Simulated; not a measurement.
# SiC (F-43m): Si_i (4-fold void), q = +4

Wanted: the geometry of Si_i (4-fold void) at charge +4 in SiC (F-43m), and the states that it brings. We take a cell of 54 host atoms with 1 Si put in.

Method: plane-wave PAW DFT, r2SCAN and PBEsol; relaxation and single points of a defect supercell at fixed charge in a uniform background.

**1. Starting point**

The cell holds 55 atoms: 28 Si and 27 C. Its edges and angles: a = 9.242 Å, b = 9.242 Å, c = 9.242 Å, α = 60.0°, β = 60.0°, γ = 60.0°. It derives from SiC (space group F-43m). Nearest the centre at fractional (0.250, 0.917, 0.250): Si55 at 0.00 Å, Si21 at 1.89 Å, Si3 at 1.89 Å, Si19 at 1.89 Å, Si33 at 1.89 Å, C4 at 2.18 Å, C20 at 2.18 Å, C2 at 2.18 Å. The cell carries charge +4.

Coordinates:

```xyz
55
Lattice="0.0000 6.5349 6.5349 6.5349 0.0000 6.5349 6.5349 6.5349 0.0000" Properties=species:S:1:pos:R:3 pbc="T T T"
Si    0.0000    0.0000    0.0000
C     1.0891    1.0891    1.0891
Si    2.1783    2.1783    0.0000
C     3.2674    3.2674    1.0891
Si    4.3566    4.3566    0.0000
C     5.4457    5.4457    1.0891
Si    2.1783    0.0000    2.1783
C     3.2674    1.0891    3.2674
Si    4.3566    2.1783    2.1783
C     5.4457    3.2674    3.2674
Si    6.5349    4.3566    2.1783
C     7.6240    5.4457    3.2674
Si    4.3566    0.0000    4.3566
C     5.4457    1.0891    5.4457
Si    6.5349    2.1783    4.3566
C     7.6240    3.2674    5.4457
Si    8.7132    4.3566    4.3566
C     9.8023    5.4457    5.4457
Si    0.0000    2.1783    2.1783
C     1.0891    3.2674    3.2674
Si    2.1783    4.3566    2.1783
C     3.2674    5.4457    3.2674
Si    4.3566    6.5349    2.1783
C     5.4457    7.6240    3.2674
Si    2.1783    2.1783    4.3566
C     3.2674    3.2674    5.4457
Si    4.3566    4.3566    4.3566
C     5.4457    5.4457    5.4457
Si    6.5349    6.5349    4.3566
C     7.6240    7.6240    5.4457
Si    4.3566    2.1783    6.5349
C     5.4457    3.2674    7.6240
Si    6.5349    4.3566    6.5349
C     7.6240    5.4457    7.6240
Si    8.7132    6.5349    6.5349
C     9.8023    7.6240    7.6240
Si    0.0000    4.3566    4.3566
C     1.0891    5.4457    5.4457
Si    2.1783    6.5349    4.3566
C     3.2674    7.6240    5.4457
Si    4.3566    8.7132    4.3566
C     5.4457    9.8023    5.4457
Si    2.1783    4.3566    6.5349
C     3.2674    5.4457    7.6240
Si    4.3566    6.5349    6.5349
C     5.4457    7.6240    7.6240
Si    6.5349    8.7132    6.5349
C     7.6240    9.8023    7.6240
Si    4.3566    4.3566    8.7132
C     5.4457    5.4457    9.8023
Si    6.5349    6.5349    8.7132
C     7.6240    7.6240    9.8023
Si    8.7132    8.7132    8.7132
C     9.8023    9.8023    9.8023
Si    7.6240    3.2674    7.6240
```

The host's dielectric constants go in as inputs: 7.06 for the electrons alone, 10.43 with the ions, computed on the host (DFPT, PBEsol, on the r2SCAN cell), and a cell off the functional's own equilibrium shifts the ionic part.

The cell's shortest repeat is 9.2 Å.

**2. Geometry, r2SCAN**

Each atom starts 0.05 Å or so off its site in a random direction: a symmetric start keeps its symmetry, and would miss off-centre moves and Jahn–Teller distortions. Forces are taken on a 2×2×2 shifted mesh. The cell holds 4 electrons fewer than the neutral one, with a uniform background that keeps it neutral on the whole.

Contents of qp4.relax/input.yaml:

```yaml
crystal:
  lattice:
    - [0.0, 2.17829624, 2.17829624]
    - [2.17829624, 0.0, 2.17829624]
    - [2.17829624, 2.17829624, 0.0]
  atoms:
    - { symbol: Si, position: [0.0, 0.0, 0.0] }
    - { symbol: C, position: [0.25, 0.25, 0.25] }
  supercell: [3, 3, 3]
  defects: [{ interstitial: { symbol: Si, position: [0.25, 0.916667, 0.25] } }]
total_charge: 4
basis:
  ecutwfc: 500
  xc_grid: 2
hamiltonian:
  xc: r2scan
  pseudopotentials: { kind: paw, paw: { folder: soft_1 } }
kpoints:
  mp_grid: { grid: [2, 2, 2], shift: [0.5, 0.5, 0.5] }
scf:
  occupations: { method: fixed }
  max_iter: 100
output:
  forces: true
  charged_corrections: { epsilon: 7.06, static_epsilon: 10.43 }
relax:
  f_tol: 0.02
  max_steps: 80
  random_displacement: { amplitude: 0.05, seed: 4357 }
checkpoint:
  write: "../qp4.relax.run"
  compress: false
  write_wavefunctions: true
  write_every: 100000
```

Run with:

```console
$ dft run input.yaml --threads 4 --pin off --max-ram 7536MiB --backend cpu --events-out ev --progress --plain --runs-dir out
```

Numbers of over 12 decimals in the logs are rounded to 6 here.

Output:

```text
[... repeated set-up lines and file paths are left out, and long positions are rounded to six places ...]
Engine: dft, aarch64-unknown-linux-gnu
Pseudopotentials: kind: paw
Pseudopotential: Si, paw, valence charge 4, recommended cutoff 500 eV (meta_gga), soft_1/Si.paw
Pseudopotential: C, paw, valence charge 4, recommended cutoff 500 eV (meta_gga), soft_1/C.paw
Functional definition: r2SCAN
  parameter k0 = 0.174
  parameter k1 = 0.065
  parameter a1 = 4.9479
  exchange = r2scan_x(k0 = k0, k1 = k1, a1 = a1)
  correlation = r2scan_c
Crystal: 55 atoms, lattice volume = 558.142 Å³
Basis set: ecut = 500 eV, 14163 PW (Γ), exchange–correlation on 144×144×144 points (8 copies of the dense FFT grid, shifted against one another)
Bands: 163, of which v1, the nominal top of the filled ones, is band 108 counted from 1 (107 counted from 0)
Symmetry: 1 space group operations
k-points: 4 of 8 (time reversal used)
Non-local potential: Si, projectors of the file, l = 0: 2, l = 1: 2, l = 2: 1
Non-local potential: C, projectors of the file, l = 0: 2, l = 1: 2, l = 2: 1
PAW form: soft (Blöchl's): semilocal exchange-correlation on the pseudo side does not see the compensation charge
PAW frozen core: Si, regenerated for the run's functional (the file was generated under x = pbe(κ = 0.804, μ = 0.219515), c = pbe(β = 0.066725))
PAW frozen core: C, regenerated for the run's functional (the file was generated under x = pbe(κ = 0.804, μ = 0.219515), c = pbe(β = 0.066725))
PAW one-centre angular grid: Si, 302 points (default); XC on 160 Gauss nodes
PAW one-centre angular grid: C, 302 points (default); XC on 219 of its mesh's 2255 points in the sphere
Initial density: superposition of atomic densities (chi_scale 0.1, normalization cell, long waves kept (reshape's long-wave potential 0.08 eV rms))
Initial wavefunctions: pseudopotential atomic-orbital guess
Functional: x = r2scan, c = r2scan; τ floored in thin density (d = 2e-4 eV/Å³)
SCF iter   1: F=—  HF=-24761.995020 eV  |F-HF|=—  |Δ(HF+E_count)|=         —  Δρ=1.38e-1  dr2=1.32e2  dr2_τ=1.36e1  ethr=3.10e-3  ⟨swp⟩=5.0  Hψ=2284  notcnv=0  defer=208
preconditioner: auto → Resta (q_TF=auto, 2.329 Å⁻¹)  ε∞=3.9  [insulator: Δε(μ)=0.879 eV  Ē_g=13.461 eV  n_scr=112 (ndim 8)  ℏωp=23.1 eV  f_vac=0.000  ε∞_Penn≈3.9]
SCF iter   2: F=—  HF=-24728.596578 eV  |F-HF|=—  |Δ(HF+E_count)|=    3.34e1  Δρ=5.05e-2  dr2=1.46e1  dr2_τ=1.57e0  ethr=3.10e-3  ⟨swp⟩=3.0  Hψ=1381  notcnv=0  defer=205
SCF iter   3: F=—  HF=-24728.941766 eV  |F-HF|=—  |Δ(HF+E_count)|=   3.45e-1  Δρ=2.05e-2  dr2=2.15e0  dr2_τ=8.57e-2  ethr=3.10e-3  ⟨swp⟩=3.0  Hψ=1040  notcnv=0  defer=206
SCF iter   4: F=—  HF=-24729.178269 eV  |F-HF|=—  |Δ(HF+E_count)|=   2.37e-1  Δρ=7.11e-3  dr2=5.70e-1  dr2_τ=2.02e-2  ethr=9.97e-4  ⟨swp⟩=3.0  Hψ=708  notcnv=0  defer=210
SCF iter   5: F=—  HF=-24729.125066 eV  |F-HF|=—  |Δ(HF+E_count)|=   5.32e-2  Δρ=1.51e-3  dr2=1.72e-2  dr2_τ=9.39e-4  ethr=2.64e-4  ⟨swp⟩=3.2  Hψ=789  notcnv=0  defer=212
SCF iter   6: F=—  HF=-24729.131715 eV  |F-HF|=—  |Δ(HF+E_count)|=   6.65e-3  Δρ=2.48e-3  dr2=1.35e-1  dr2_τ=1.48e-3  ethr=7.97e-6  ⟨swp⟩=3.0  Hψ=964  notcnv=0  defer=212
SCF iter   7: F=—  HF=-24729.134624 eV  |F-HF|=—  |Δ(HF+E_count)|=   2.91e-3  Δρ=1.93e-3  dr2=7.48e-2  dr2_τ=1.16e-3  ethr=7.97e-6  ⟨swp⟩=4.0  Hψ=759  notcnv=0  defer=212
SCF iter   8: F=—  HF=-24729.129241 eV  |F-HF|=—  |Δ(HF+E_count)|=   5.38e-3  Δρ=1.45e-3  dr2=4.39e-2  dr2_τ=1.61e-4  ethr=7.97e-6  ⟨swp⟩=2.5  Hψ=462  notcnv=0  defer=212
SCF iter   9: F=—  HF=-24729.126335 eV  |F-HF|=—  |Δ(HF+E_count)|=   2.91e-3  Δρ=2.74e-4  dr2=5.93e-4  dr2_τ=4.52e-5  ethr=7.97e-6  ⟨swp⟩=2.8  Hψ=461  notcnv=0  defer=212
SCF iter  10: F=—  HF=-24729.126108 eV  |F-HF|=—  |Δ(HF+E_count)|=   2.28e-4  Δρ=2.00e-4  dr2=6.01e-4  dr2_τ=9.00e-6  ethr=2.75e-7  ⟨swp⟩=2.2  Hψ=973  notcnv=0  defer=211
SCF iter  11: F=—  HF=-24729.126093 eV  |F-HF|=—  |Δ(HF+E_count)|=   1.43e-5  Δρ=1.38e-4  dr2=3.10e-4  dr2_τ=7.53e-6  ethr=2.75e-7  ⟨swp⟩=1.0  Hψ=451  notcnv=0  defer=211
SCF iter  12: F=—  HF=-24729.126091 eV  |F-HF|=—  |Δ(HF+E_count)|=   2.61e-6  Δρ=1.04e-4  dr2=2.20e-4  dr2_τ=6.83e-6  ethr=1.44e-7  ⟨swp⟩=1.0  Hψ=451  notcnv=0  defer=211
SCF iter  13: F=—  HF=-24729.126086 eV  |F-HF|=—  |Δ(HF+E_count)|=   4.25e-6  Δρ=3.99e-5  dr2=2.86e-5  dr2_τ=2.36e-7  ethr=1.02e-7  ⟨swp⟩=1.0  Hψ=451  notcnv=0  defer=211
SCF iter  14: F=-24729.126083 eV  HF=-24729.126086 eV  |F-HF|=3.13e-6  |Δ(HF+E_count)|=   6.89e-7  Δρ=1.65e-5  dr2=3.78e-6  dr2_τ=2.02e-7  ethr=4.63e-9  ⟨swp⟩=4.0  Hψ=1853  notcnv=0
SCF 1 converged in 14 iterations: F = -24729.126083 eV  dr2 = 3.78e-6
  greatest PAW one-centre occupation: 0.730 electrons in one spin orbital (limit 2), on the Si atom at site 54 (counted from 0), in its partial waves of l = 0
relax step   1: F+E_penalty+E_count = -24729.12608263 eV  Δ(F+E_penalty+E_count) = +0.000e0 eV  max|allowed force component| = 1.028e1 eV/Å  Δτ_max = 0.0000 Å  (14 SCF iters, dr2 threshold 1.00e-5 eV, accepted)
[... the SCF cycles and remarks between the steps are left out from here to the last step ...]
relax step   2: F+E_penalty+E_count = -24737.72587022 eV  Δ(F+E_penalty+E_count) = -8.600e0 eV  max|allowed force component| = 3.383e0 eV/Å  Δτ_max = 0.1949 Å  (5 SCF iters, dr2 threshold 1.00e-4 eV, accepted)
relax step   3: F+E_penalty+E_count = -24739.36998024 eV  Δ(F+E_penalty+E_count) = -1.644e0 eV  max|allowed force component| = 1.121e0 eV/Å  Δτ_max = 0.1335 Å  (6 SCF iters, dr2 threshold 1.00e-4 eV, accepted)
relax step   4: F+E_penalty+E_count = -24739.53769020 eV  Δ(F+E_penalty+E_count) = -1.677e-1 eV  max|allowed force component| = 8.121e-2 eV/Å  Δτ_max = 0.0542 Å  (5 SCF iters, dr2 threshold 1.00e-4 eV, accepted)
relax step   5: F+E_penalty+E_count = -24739.53870326 eV  Δ(F+E_penalty+E_count) = -1.013e-3 eV  max|allowed force component| = 8.789e-3 eV/Å  Δτ_max = 0.0058 Å  (5 SCF iters, dr2 threshold 4.12e-7 eV, accepted)
iter 1 solved again at ethr=1.69e-11 eV; its pass at ethr=3.10e-3 eV (dr2=3.66e-8 eV) is discarded
SCF iter   1: F=—  HF=-24739.538703 eV  |F-HF|=—  |Δ(HF+E_count)|=         —  Δρ=2.48e-6  dr2=3.65e-8  dr2_τ=4.06e-9  ethr=1.69e-11  ⟨swp⟩=1.0  Hψ=1536  notcnv=0  defer=202
SCF iter   2: F=-24739.538703 eV  HF=-24739.538703 eV  |F-HF|=3.32e-9  |Δ(HF+E_count)|=   2.31e-9  Δρ=1.30e-6  dr2=8.55e-9  dr2_τ=3.31e-10  ethr=1.69e-11  ⟨swp⟩=3.0  Hψ=1532  notcnv=0
SCF 6 converged in 2 iterations: F = -24739.538703 eV  dr2 = 8.55e-9
relax step   6: F+E_penalty+E_count = -24739.53870327 eV  Δ(F+E_penalty+E_count) = -1.065e-8 eV  max|allowed force component| = 8.800e-3 eV/Å  Δτ_max = 0.0000 Å  (2 SCF iters, accepted)
NSCF: frozen V_eff on 4 k-points
the band table was solved once a step of the walk had ended and its energy, with any forces and stress, was formed, with the checks that follow a solve (3887 applications of the Hamiltonian). They found nothing against the state; [...]
iter 1 solved again at ethr=3.96e-12 eV; its pass at ethr=3.10e-3 eV (dr2=8.56e-9 eV) is discarded
SCF iter   1: F=—  HF=-24739.538703 eV  |F-HF|=—  |Δ(HF+E_count)|=         —  Δρ=1.30e-6  dr2=8.53e-9  dr2_τ=3.30e-10  ethr=3.96e-12  ⟨swp⟩=1.0  Hψ=1820  notcnv=0
SCF iter   2: F=-24739.538703 eV  HF=-24739.538703 eV  |F-HF|=1.58e-9  |Δ(HF+E_count)|=   2.64e-9  Δρ=8.20e-7  dr2=3.37e-9  dr2_τ=5.46e-11  ethr=3.95e-12  ⟨swp⟩=3.0  Hψ=1349  notcnv=0
SCF 7 converged in 2 iterations: F = -24739.538703 eV  dr2 = 3.37e-9
NSCF: frozen V_eff on 4 k-points
the band table was solved once a step of the walk had ended and its energy, with any forces and stress, was formed, with the checks that follow a solve (2450 applications of the Hamiltonian). They found nothing against the state; [...]
SCF converged after 2 iterations
Free energy (F): -24739.538703 eV
Harris-Foulkes:  -24739.538703 eV  (|F-HF|=1.58e-9)
Internal energy: -24739.538703 eV  (E = F + TS)
E sigma→0 (E₀):  -24739.538703 eV
Fermi energy:    9.592918 eV
--- Per-component energies (eV) ---
  E_band       = 727.217869
  E_kinetic    = 3604.694822
  E_local      = -2539.246350  (includes V_loc(G=0)·N_el)
  E_nonlocal   = 1196.069425
  E_hartree    = 875.424272
  E_xc         = -2755.108795
  E_vxc        = -3180.812640  (∫ρ·V_xc dr)
  E_paw        = -17253.037332  (= ΣΔE_a)
  E_vpaw       = -251.710114  (= ΣTr[D̂ρ^β])
  E_aug_tail   = 0.000403  (compensation charges beyond the density's cutoff)
  E_vtau       = 147.373787  (kinetic-family band-sum trace: ∫τ·v_τ [+ j·A + Jᵃ·Aᵃ] dr)
  E_ewald      = -7865.526127
  E_core_change = -2.809022  (= ΣΔE_core)
  E_smearing   = -0.000000  (= −TS)
  E_closure    = 0.000000  (closes the sum)
  E_deformation_potential = 74.114485  (in the stress; not in F)
  Σ components = -24739.538703   (vs F -24739.538703, Δ=0.00e0)
--- Forces (eV/Å), atoms counted from 1 ---
  atom   1  Si     0.00049930    -0.00490774    -0.00109574
  atom   2  C      0.00098254     0.00131928    -0.00282135
  atom   3  Si     0.00078341    -0.00584902     0.00711846
  atom   4  C     -0.00064922    -0.00026783    -0.00236480
  [... 11 atoms left out ...]
  atom  16  C      0.00123358    -0.00054261    -0.00446053
  [... 2 atoms left out ...]
  atom  19  Si     0.00397574    -0.00879677    -0.00363646
  atom  20  C     -0.00241798     0.00165550     0.00380645
  atom  21  Si     0.00551181     0.00336123    -0.00172113
  [... 11 atoms left out ...]
  atom  33  Si    -0.00328769     0.00706148    -0.00170265
  atom  34  C     -0.00157301     0.00386205     0.00104740
  [... 20 atoms left out ...]
  atom  55  Si     0.00328642    -0.00613883     0.00017383
  max |Σ_I F_I| component: 1.52e-3 eV/Å
--- Charged-cell corrections in eV (Makov–Payne, q = +4.000 e, ε = 10.430) ---
  F (periodic)     = -24739.538703  (uncorrected; the corrections below are reported, never added to it)
  E_corr1          = +3.874499  (monopole, q²α_M/2εL)
  F Makov-Payne    = -24735.664204  (F + E_corr1; no measured alignment; for a localised charge, not one spread in a band: unchecked)
  no potential alignment in this run, which stands beside a crystal: run the host's input off dft write-host-input, and read the two finished runs by dft place-levels (neither reads a slab, a wire or a sheet, whose cell leaves a vacuum)
--- Band table (eV) ---
  k-point 0: bands = ["-7.2807", "-5.8134", "-5.1406", "-4.9581", [... 155 left out ...] "18.2088", "18.5274", "18.5274", "18.6368"]
  k-point 1: bands = ["-7.1959", "-5.9125", "-5.5172", "-5.1546", [... 155 left out ...] "18.2435", "18.2934", "18.3640", "18.4037"]
  [... further k-points left out ...]
--- Relaxed structure (6 steps of the walk, 6 accepted, 0 SCFs on fresh bases) ---
  F+E_penalty+E_count = -24739.53870327 eV   max|allowed force component| = 8.800e-3 eV/Å
  atoms:
    - { symbol: Si, position: [-0.000836, -0.003459, -0.000300] }
    - { symbol: C, position: [0.088711, 0.077796, 0.089231] }
    - { symbol: Si, position: [-0.034432, 0.011313, 0.344933] }
    - { symbol: C, position: [0.088755, 0.077864, 0.411269] }
    [... 11 atoms left out ...]
    - { symbol: C, position: [0.088632, 0.755797, 0.411260] }
    [... 2 atoms left out ...]
    - { symbol: Si, position: [0.344415, 0.011340, -0.033850] }
    - { symbol: C, position: [0.410727, 0.077880, 0.089290] }
    - { symbol: Si, position: [0.344602, 0.011710, 0.345048] }
    [... 11 atoms left out ...]
    - { symbol: Si, position: [0.344196, 0.632823, 0.344797] }
    - { symbol: C, position: [0.410678, 0.755935, 0.411247] }
    [... 20 atoms left out ...]
    - { symbol: Si, position: [0.249797, 0.917047, 0.250378] }
```

Run time: 2 min. Hardware: 4 threads of Arm Neoverse V2, shared host; peak memory 2.7 GiB; 8 min of CPU time.

The steps of the relaxation:

| step | energy less that of the first step (eV) | largest force component (eV/Å) |
| --- | --- | --- |
| 1 | 0.0000 | 10.2838 |
| 2 | -8.5998 | 3.3834 |
| 3 | -10.2439 | 1.1208 |
| 4 | -10.4116 | 0.0812 |
| 5 | -10.4126 | 0.0088 |
| 6 | -10.4126 | 0.0088 |

The atoms that moved most (Å, from the sites as typed, ahead of the random displacement, the mean shift of all atoms taken out):

| atom | dx | dy | dz | length |
| --- | --- | --- | --- | --- |
| Si21 | 0.150 | 0.151 | 0.151 | 0.261 |
| Si3 | 0.147 | -0.149 | -0.150 | 0.258 |
| Si19 | -0.150 | -0.148 | 0.147 | 0.257 |
| Si33 | -0.149 | 0.146 | -0.149 | 0.257 |
| C22 | 0.065 | 0.065 | 0.065 | 0.113 |
| C40 | 0.064 | -0.063 | -0.063 | 0.110 |
| C24 | -0.063 | -0.063 | 0.064 | 0.110 |
| C28 | -0.063 | 0.063 | -0.063 | 0.109 |

The largest force component ends at 0.0088 eV/Å, within the tolerance of 0.02 eV/Å. The energy fell by 10.41 eV, counted from the randomly displaced start.

Neighbours of Si55 at the end:

| atom | distance (Å) |
| --- | --- |
| C4 | 2.102 |
| C34 | 2.103 |
| C20 | 2.103 |
| C2 | 2.106 |
| C32 | 2.107 |
| C16 | 2.107 |
| Si21 | 2.144 |
| Si33 | 2.145 |
| Si19 | 2.145 |
| Si3 | 2.145 |

(Continued in part 2 of 2.)

[Logs are printed without paths, hosts, clocks, repeated set-up lines and the standing remarks that a program may print on its own settings, such as how far it seeks lower states.]

[Hosts, paths, dates, database ids (printed as entryN), source tags and the programs' standing remarks are cut or masked in the printed files.]

[A defect's name tells the site on which it was built; relaxed atoms can leave that site.]

[For some hosts the program warned that the k-mesh of the response run may be too coarse for force constants and the static dielectric constant; such warnings are not shown here.]
